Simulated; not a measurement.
Entries from a set of simulations; values are calculated unless marked as measured.

### Twisted Zr2CO2 MXene bilayer, 87.80° (130 atoms): geometry optimisation

The cell holds 130 atoms: 26 C, 52 Zr and 52 O. Cell: a = 11.934 Å, b = 11.934 Å, c = 28.110 Å, α = 90.0°, β = 90.0°, γ = 120.0°. It derives from Zr2CO2 (Zr2CO2 MXene). Zr2CO2 MXene (a = 3.31 A) under Zr2CO2 MXene (a = 3.31 A), bilayer, commensurate cell of 13 unit cells a layer, twist 87.80 deg; facing atoms 2.91 A apart; 16 A of vacuum; flat layers, displaced by a Gaussian of 0.01 A; then relaxed. Regions: layer 1, 65 atoms (13 C, 26 Zr and 26 O); layer 2, 65 atoms (13 C, 26 Zr and 26 O). Vacuum lies along c.

| Item | Value |
| --- | --- |
| method | Kohn-Sham DFT, r2SCAN+D4, PAW (set soft_2), plane waves |
| program | unnamed code |
| settings of one run | cutoff 500 eV, 1×1×1 k-mesh, Fermi-Dirac occupations, smearing width 0.025 eV |
| cost | 3 runs, 3.1 min in all on 8 threads of AMD EPYC 9R45, shared host (the runs of this entry) |
| notes | One k-point samples the zone, so gaps and level spacings can miss the band edges. The program’s warnings: xc potential rough in thin density. |
| energy change in the relaxation | -7.293 meV/atom |
| r.m.s. displacement | 0.045 Å |
| largest displacement | 0.098 Å |
| free energy per atom | -1957.2275 eV/atom |
| r.m.s. force component | 0.00684 eV/Å |
| spacing of highest filled and lowest empty level | 1.676 eV |
| potential in mid-vacuum, over the Fermi level | 4.63 eV |
| wall time of the 3 DFT runs | 3.1 min |

Relaxation lowers the energy by 7.29 meV/atom and moves atoms by 0.045 Å r.m.s.; the r.m.s. force component goes from 0.40 to 0.0068 eV/Å, and the gap from 1.66 to 1.68 eV. By the final cutoffs no bond was broken or made. First to last step the energy falls by 0.948 eV; the largest move, 0.10 Å, is that of Zr93.

[Hosts, paths, dates, database ids (printed as entryN), source tags and the programs' standing remarks are cut or masked in the printed files.]
